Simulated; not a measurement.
# How settings change the result for liquid (K,Li)2CO3 at 1100 K (180 atoms), part 2 of 2

Aim: see how far forces, energy, pressure and gap of liquid (K,Li)2CO3 at 1100 K (180 atoms) move when the settings change, and what each change costs. A setting counts as converged where the r.m.s. difference of forces stays under 1 % of the r.m.s. force.

Kohn-Sham DFT, PBE, PAW (set soft_2), plane waves.

The cell: 30 C, 90 O, 23 K and 37 Li. The network of bonds at the start is that of the classical potential that made the cell. The Brillouin zone is sampled at Γ only, in a cell whose shortest periodic width is 14 Å.

So far. Step 6 (Support functions medium): Forces differ from the reference by 5.9 meV/Å r.m.s., 0.24 % of their size, well within a tolerance of 1 %; the energy by -4.9 meV/atom and the pressure by -0.024 GPa. It took 3.7 min and 15 cycles; the reference's time can't be set against it, since the two runs asked for unlike analyses. Step 7 (Changed: scf.initial_density.chi_scale = 0.1 and …): Forces differ from the reference by 62 meV/Å r.m.s., 2.5 % of their size.

## 9. What the reference run shows (continued)

Electrostatic potential energy in the bc plane at fractional x = 0.050, with atoms of O and C and K and Li within 0.2 Å of it. With pseudopotentials it is smooth inside the atoms' cores, unlike the true potential.

Values in eV, 13 rows by 16 columns, each cell a mean:
```
  8   7   7   2  -5  -4  -7   5  -1 -15   3   8   8   8   8   8
  6   5   7  -8 -28   4   6   7   7   6   6   6   7   7   8   8
-18 -15   3  -6 -29  -1   5   6   7   7   4   1   5   6   7   3
-20 -17   4   6   3   4   3   5   7   7   5   2   6   8   7   2
  4   5   7   8   7   5   3   6   7   7   7   8   8   8   8   6
-14 -18   6   5   5   4   5   7   7   7 -10   0   8   7  -4  -1
  3   1   0 -20   0   6   4   5   5   6   4   3   5   5 -11  -5
  7   6   3  -3   5  -3 -25 -14   6   8   7   4   4   2  -9   6
  6   1  -5   3   6   3  -4  -2   4   6   7   6   6   6   3   7
  4 -16 -33  -7   5   6   6   6  -1 -10   5   7   6   5   5   6
  4  -1  -7   2   5   6   7   6   3   0   6   7   5  -5 -17  -1
  5   5   5   5   6   7   7   7   6   7   7   7   5 -11 -28  -6
  7   7   6   6   6   0  -2   5   1  -8   4   8   7   5   3   5
```
Columns run along b (13.8 Å; values clipped at the 3rd and 97th percentile), rows up along c (13.8 Å). Atoms in or near the plane, at fractional coordinates: O at (0.06, 0.56), C at (0.27, 0.81), O at (0.26, 0.90), C at (0.42, 0.40), K at (0.14, 0.26), K at (0.05, 0.76), Li at (0.92, 0.52), Li at (0.21, 0.48), Li at (0.58, 0.98).

ELF in the bc plane at fractional x = 0.050, with atoms of O and C and K and Li within 0.2 Å of it. It is the smooth field of the valence electrons, not physical close to the nuclei.

Ten even steps from '0' (0.01 × 1e-1) to '9' (9.80 × 1e-1), each cell a mean:
```
200000025664116610000499300000000002454
300000268878620001221011000000011002566
100000257657641001221000000000122001343
123310025776520000000000000000011000000
788861014435642000000000014542000000003
887883002456653100000000025764100000027
888872000135663000000000013442000000015
233310000024541000000000000000001221000
122210000001100001111000133320000111000
677751000000000000010002678861000000003
775673000000000110000016888861001005513
677762025300002454310015777641011018941
134320189701101466410001222332000121100
000000012016643445322200000110003678640
000000000047877525667640000000026888851
000134310026765446678740000000025787520
002688874002432112465200000000001221001
103887787200000000110243011100000000123
002788886200000000000353000000001222100
000256542000000000121000000000015888741
000000000000233102575200243210037877884
000000000002466202787510245310026888873
000000000001344201576410012100001354310
000000000100013200121155100000000000000
```
Columns run along b (13.8 Å), rows up along c (13.8 Å). Atoms in or near the plane, at fractional coordinates: O at (0.06, 0.56), C at (0.27, 0.81), O at (0.26, 0.90), C at (0.42, 0.40), K at (0.14, 0.26), K at (0.05, 0.76), Li at (0.92, 0.52), Li at (0.21, 0.48), Li at (0.58, 0.98).

Mean Löwdin charges: C +0.65, K +0.85, Li +0.78, O -0.65 e (they miss 0.94 % of the electrons, so they add up to more than the cell's charge).

## 10. Structure statistics

Bonds and neighbours are counted at the geometry of the runs.

Density 1.85 g/cm³, 14.74 Å³ an atom.

g(r), total and by pair (bins of 0.2 Å):

```
r (Å)  total   O-O  O-Li    O-C   O-K  Li-Li  Li-C
 1.10   0.53  0.00  0.00   3.14  0.00   0.00  0.00
 1.30   3.11  0.00  0.00  18.65  0.00   0.00  0.00
 1.50   0.03  0.00  0.00   0.19  0.00   0.00  0.00
 1.70   0.00  0.00  0.00   0.00  0.00   0.00  0.00
 1.90   0.61  0.20  2.74   0.00  0.00   0.00  0.00
 2.10   1.73  2.65  5.13   0.00  0.00   0.00  0.21
 2.30   1.15  2.04  1.94   0.00  0.00   0.00  3.55
 2.50   0.61  0.04  1.10   0.00  1.21   0.26  3.07
 2.70   0.71  0.35  0.87   0.00  1.61   1.03  2.61
 2.90   0.89  0.55  0.61   0.19  2.40   2.40  1.49
 3.10   0.97  0.81  0.73   0.31  1.58   1.31  2.58
 3.30   1.00  1.17  0.57   0.52  1.28   1.40  1.57
 3.50   0.93  0.86  0.81   0.67  1.17   1.40  0.55
 3.70   1.12  1.07  1.33   1.19  0.74   0.92  0.28
 3.90   1.24  1.35  1.04   1.79  0.91   1.21  0.37
 4.10   1.03  0.98  0.98   1.21  1.06   1.18  0.29
 4.30   0.91  0.63  0.81   1.52  0.99   0.50  0.26
 4.50   0.97  0.95  0.75   1.06  0.93   1.45  0.42
 4.70   1.04  1.06  0.76   1.07  1.62   0.64  0.73
 4.90   1.04  1.27  0.73   1.16  1.02   0.84  1.10
 5.10   0.96  1.19  1.06   0.78  0.62   0.77  0.92
 5.30   0.96  0.91  1.06   0.93  1.02   1.10  0.95
 5.50   0.98  1.11  0.94   1.03  0.96   0.72  1.07
 5.70   0.95  1.01  1.00   1.01  0.68   0.95  1.19
 5.90   1.03  0.95  0.97   1.16  0.97   1.32  1.28
 6.10   0.93  0.82  1.11   0.95  0.73   1.07  1.15
 6.30   1.06  1.00  1.13   1.03  1.26   0.69  1.06
 6.50   1.07  1.02  1.07   1.03  1.00   1.02  1.18
```

Local excerpt of 9 atoms (numbers count through the whole input) about O28, which bears the longest force; x, y, z are measured from there.

```
 atom      x      y      z  distance (Å)  Löwdin charge (e)     Fx     Fy  Fz (eV/Å)
  O28   0.00   0.00   0.00          0.00              -0.57  10.09  -4.14       9.02
  C25  -0.74   0.51  -0.70          1.14               0.67  -4.93   2.20     -10.44
Li163   0.28  -1.80  -0.83          2.01               0.78   0.01  -0.32      -0.83
  O26  -1.93   0.26  -0.66          2.05              -0.61  -7.53  -0.18       2.23
  O27  -0.42   0.93  -1.92          2.17              -0.74   2.68   2.35      -0.64
Li180   1.66   0.76  -1.24          2.21               0.78  -0.20  -0.09      -0.07
Li171  -1.56  -0.85   1.65          2.42               0.76   0.38   0.05      -0.61
 K135   0.83   1.78   2.17          2.93               0.86  -0.11   0.18      -0.07
  O14   1.86  -1.20  -1.98          2.97              -0.64  -3.22  -6.47       6.39
```

## 11. Summary of results

* free energy per atom: -564.4534 eV/atom
* pressure: 5.39 GPa
* r.m.s. force component: 2.494 eV/Å
* gap (highest filled to lowest empty level): 1.988 eV
* wall time of the 6 DFT runs: 6.8 min

What this shows: Tightening the reference moves its forces by 2.0e-4 % with the preset high at the same cutoff, within the tolerance. No finished run tests a higher cutoff or a denser k-mesh on its own, so convergence there is open. Of the other numerical variants, support functions medium (0.24 %) stays within 1 % of the reference; cutoff 250 eV (12 %) lies over 1 %. The change to functional revPBE moves the forces by 86 meV/Å r.m.s. (3.4 %). At 180 atoms the run with support functions medium takes roughly 6.3 times the time of plane waves (whose run also made extra analyses, so the like-for-like ratio is larger), in 15 SCF cycles against 11. In energy the support functions at preset levels lie below plane waves at 420 eV. Their grid holds more waves than that cutoff, so part of the difference is likely the reference's own basis error.

Between filled and empty levels lie 1.99 eV (at Γ alone); a semilocal functional tends to put such gaps too low. In a disordered cell it changes from sample to sample and from frame to frame.

Caveats: The force components of 2.5 eV/Å r.m.s. reflect the temperature of the frame as well as the gap between the generating potential and DFT. The pressure of 5.4 GPa is that of one thermal frame, in which the classical model's bond lengths enter as well as the volume, without the kinetic term. Charged cells carry a uniform neutralising background, with no correction for images.

Wall times in the study that this comes from, which may hold more runs than are used here (K23Li37C30O90, 180 atoms, k-mesh 1×1×1), all on 8 threads of Intel Xeon Platinum 8259CL at 2.50GHz (Skylake/Cascade Lake), shared host:

| run | level | charge | cutoff | runs | wall time |
| --- | --- | --- | --- | --- | --- |
| SCF and DOS | PBE | 0 | 420 eV | 2 | 35 to 37 s each |
| SCF and DOS | revPBE | 0 | 420 eV | 1 | 33 s |
| SCF and DOS (altered settings) | PBE | 0 | 250 eV | 1 | 20 s |
| SCF and DOS | PBE, medium-accuracy support functions | 0 | 464 eV | 1 | 3.7 min |
| SCF and DOS | PBE | -1 | 420 eV | 1 | 61 s |

[Logs are printed without paths, hosts, clocks, repeated set-up lines and the standing remarks that a program may print on its own settings, such as how far it seeks lower states.]

[Hosts, paths, dates, database ids (printed as entryN), source tags and the programs' standing remarks are cut or masked in the printed files.]
